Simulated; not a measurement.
# Magnetic state of 1 ML Fe on W(001), 2 substrate layers from several starts, part 2 of 2

A self-consistent run ends on one state, which hangs on the start. Several orders of 1 ML Fe on W(001), 2 substrate layers are therefore started and their energies compared.

Plane-wave spin-polarised DFT; first run at LDA; each input names its own settings.

So far, largest site moment (μB): step 4 (start 1: ferro +) 1.95.

### Step 5. Start 2: antiferro q=(1/2,1/2,0) +−

Level of this step: LDA; plane-wave spin-polarised DFT, collinear, PAW, self-consistent single point; PAW set soft_1.

Wavevectors q are in fractions of the reciprocal vectors of the first cell as typed.

Now an order with opposed moments, at the same cutoff and smearing.

This order needs a doubled cell of 6 atoms.

The input, input.yaml:

```yaml
crystal:
  lattice:
    - [6.32938, 0.0, 0.0]
    - [3.16469, 3.16469, 0.0]
    - [0.0, 0.0, 16.964776]
  atoms:
    - { symbol: W, position: [0.0, 0.0, 0.42782153] }
    - { symbol: W, position: [0.5, 0.0, 0.42782153] }
    - { symbol: W, position: [0.0, 0.5, 0.50568107] }
    - { symbol: W, position: [0.5, 0.5, 0.50568107] }
    - { symbol: Fe, position: [0.0, 0.0, 0.57238939], spin: 2.8 }
    - { symbol: Fe, position: [0.5, 0.0, 0.57238939], spin: -2.8 }
magnetization:
  spin_polarized: true
kpoints:
  mp_grid: { grid: [7, 14, 1] }
hamiltonian:
  xc: lda
  pseudopotentials: { kind: paw, paw: { folder: soft_1 }, xc_functional: pbe }
scf:
  occupations: { method: fermi_dirac, width: 0.05 }
  lower_state_search: "off"
checkpoint:
  write: ground.run
  compress: false
  write_wavefunctions: false
  write_every: 100000
```

Run with:

```bash
> dft run input.yaml --threads 4 --pin off --max-ram 8192MiB --backend cpu --events-out ev --progress --plain --runs-dir out
```

Numbers of over 12 decimals in the logs are rounded to 6 here.

What it wrote:

```text
[...]
Crystal: 6 atoms, lattice volume = 339.813 Å³
Basis set: ecut = 420 eV, 6681 PW (Γ)
Bands: 57, of which v1, the nominal top of the filled ones, is band 44 counted from 1 (43 counted from 0)
Symmetry: 8 space group operations
[...]
k-points: 20 of 98
[...]
Starting moments: Σ|m| = 5.6 μB on 2 of 6 sites
Starting magnetic order: antiferromagnet; a translation exchanges its spin sublattices: spin-degenerate at every k-point
[...]
the translation (0.5, 0, 0) carries every atom to within crystal.symmetry.tolerance of an atom of its element with the starting moment reversed, but both spin channels are solved: the dense FFT box has an odd point count along it
SCF iter   1: F=—  HF=-49359.639762 eV  |F-HF|=—  |Δ(HF+E_count)|=         —  Δρ=4.42e-2 (↑4.42e-2 ↓4.42e-2)  dr2=6.03e1  dr2_m=2.16e0  M=0.000 μB ∫|m|=4.307 μB  β_m=0.30  ethr=3.10e-3  ⟨swp⟩=8.8  Hψ=11116  notcnv=0  defer=13
[...]
SCF iter  24: F=-49352.726905 eV  HF=-49352.726905 eV  |F-HF|=1.09e-10  |Δ(HF+E_count)|=  5.24e-10  Δρ=7.78e-8 (↑7.78e-8 ↓6.16e-8)  dr2=1.29e-10  dr2_m=3.71e-12  M=-0.000 μB ∫|m|=5.197 μB  ethr=1.00e-12  ⟨swp⟩=1.0  Hψ=5662  notcnv=0
SCF 1 converged in 24 iterations: F = -49352.726905 eV  dr2 = 1.29e-10
[...]
SCF converged after 24 iterations
[...]
Magnetization: -0.0000 μB (44.0000 up, 44.0000 down)
Absolute magnetization: 5.2049 μB (∫|ρ↑−ρ↓|, with the PAW one-centre terms)
[...]
Per-site moments (μB) at R_I (Å): [(0.229858, 1.011682), (-0.229859, 1.011682), (2.2529630063975097e-8, 1.034410), (2.252963014109575e-8, 1.034410), (2.006899, 1.011682), (-2.006900, 1.011682)]
Free energy (F): -49352.726905 eV
[...]
Internal energy: -49352.649203 eV  (E = F + TS)
E sigma→0 (E₀):  -49352.688054 eV
Entropy (-TS):   -0.077702 eV (-12.950 meV/atom)
Fermi energy:    2.085041 eV
[...]
```

It took 16 s on 4 threads of AMD EPYC 9R45, shared host; peak memory 1.1 GiB; 59 s of CPU time.

Site moment by atom:

```csv
atom,site moment (μB)
W1,0.23
W2,-0.23
W3,0.00
W4,0.00
Fe5,2.01
Fe6,-2.01
```

The run ends antiferromagnetic, with moments up to 2.01 μB, 3.73 meV an atom below the first run in free energy.

### Step 6. Start 3: antiferro q=(0,1/2,0) +−

A self-consistent run from these starting moments shows which magnetic state they lead to.

This order needs a doubled cell of 6 atoms.

This run holds the same structure in another cell (a 6.329 → 3.165 Å, b 4.476 → 6.329 Å, γ 45.0 → 90.0°).

input.yaml, the sections that differ from step 5:

```yaml
crystal:
  lattice:
    - [3.16469, 0.0, 0.0]
    - [0.0, 6.32938, 0.0]
    - [0.0, 0.0, 16.964776]
  atoms:
    - { symbol: W, position: [0.0, 0.0, 0.42782153] }
    - { symbol: W, position: [0.0, 0.5, 0.42782153] }
    - { symbol: W, position: [0.5, 0.25, 0.50568107] }
    - { symbol: W, position: [0.5, 0.75, 0.50568107] }
    - { symbol: Fe, position: [0.0, 0.0, 0.57238939], spin: 2.8 }
    - { symbol: Fe, position: [0.0, 0.5, 0.57238939], spin: -2.8 }
kpoints:
  mp_grid: { grid: [14, 7, 1] }
# magnetization, hamiltonian, scf, checkpoint: as in step 5
```

What it wrote:

```text
[...]
Crystal: 6 atoms, lattice volume = 339.813 Å³
Basis set: ecut = 420 eV, 6631 PW (Γ)
Bands: 57, of which v1, the nominal top of the filled ones, is band 44 counted from 1 (43 counted from 0)
Symmetry: 4 space group operations
[...]
k-points: 32 of 98
[...]
Starting moments: Σ|m| = 5.6 μB on 2 of 6 sites
[...]
Per-site moments (μB) at R_I (Å): [(0.158976, 1.011682), (-0.158975, 1.011682), (-7.319952068885558e-8, 1.034410), (-7.31995207927482e-8, 1.034410), (1.991190, 1.011682), (-1.991189, 1.011682)]
Free energy (F): -49352.727772 eV
[...]
Internal energy: -49352.667745 eV  (E = F + TS)
E sigma→0 (E₀):  -49352.697758 eV
Entropy (-TS):   -0.060027 eV (-10.005 meV/atom)
Fermi energy:    1.983784 eV
[...]
[key lines of the parts left out:]
SCF converged after 26 iterations
Magnetization: 0.0000 μB (44.0000 up, 44.0000 down)
```

Wall time 24 s (4 threads); peak memory 1.3 GiB; 91 s of CPU time.

Site moment by atom:

```csv
atom,site moment (μB)
W1,0.16
W2,-0.16
W3,0.00
W4,0.00
Fe5,1.99
Fe6,-1.99
```

The run ends antiferromagnetic, with moments up to 1.99 μB, 3.88 meV an atom below the first run in free energy.

### Step 7. Ranking

Lowest of the starts tried; no proof of the ground state. Ranking, by row:

```csv
typed order,final state,order kept,energy over the lowest (meV an atom),energy (meV a magnetic atom),largest moment (μB),net moment (μB a cell),atoms
"antiferro q=(0,1/2,0) +-",antiferromagnetic,yes,0,0,1.991,0,6
"antiferro q=(1/2,1/2,0) +-",antiferromagnetic,yes,0.144,0.433,2.007,0,6
ferro +,ferromagnetic,yes,3.877,11.63,1.95,2.379,3
```

### Step 8. Outcome

| Quantity | Value |
| --- | --- |
| lowest state found | antiferromagnetic (typed antiferro q=(0,1/2,0) +−) |
| largest site moment in that state | 1.99 μB |
| net moment a cell in that state | 0 μB |
| next state | antiferromagnetic, 0.433 meV a magnetic atom higher |

What this shows: Of the runs that finished, the antiferromagnetic state from the start «antiferro q=(0,1/2,0) +−» lies lowest, with moments up to 1.99 μB, 0.43 meV a magnetic atom below the next, another antiferromagnetic state. The two lowest states lie so close that the mesh, the functional or spin–orbit coupling could swap them. The moments on Fe change by no more than 3 % between the orders, so they keep their size. These are free energies at a smearing of 0.05 eV.

What this leaves open: Only free energies at a smearing of 0.05 eV are compared; with states at the Fermi level the differences shift at zero width. Only the starts of this study were tried; further patterns, canted and longer-period orders are not in the ranking. The program's own search for lower states was off in the run that this rests on.

[Logs and program files are shortened in this print: banners, set-up blocks, solver, clock and traceback lines can be left out without a mark of their own.]

[Logs are printed without paths, hosts, clocks, repeated set-up lines and the standing remarks that a program may print on its own settings, such as how far it seeks lower states.]

[Hosts, paths, dates, database ids (printed as entryN), source tags and the programs' standing remarks are cut or masked in the printed files.]

[Where a cell is said to come from a database of computed structures, the database is the Materials Project.]
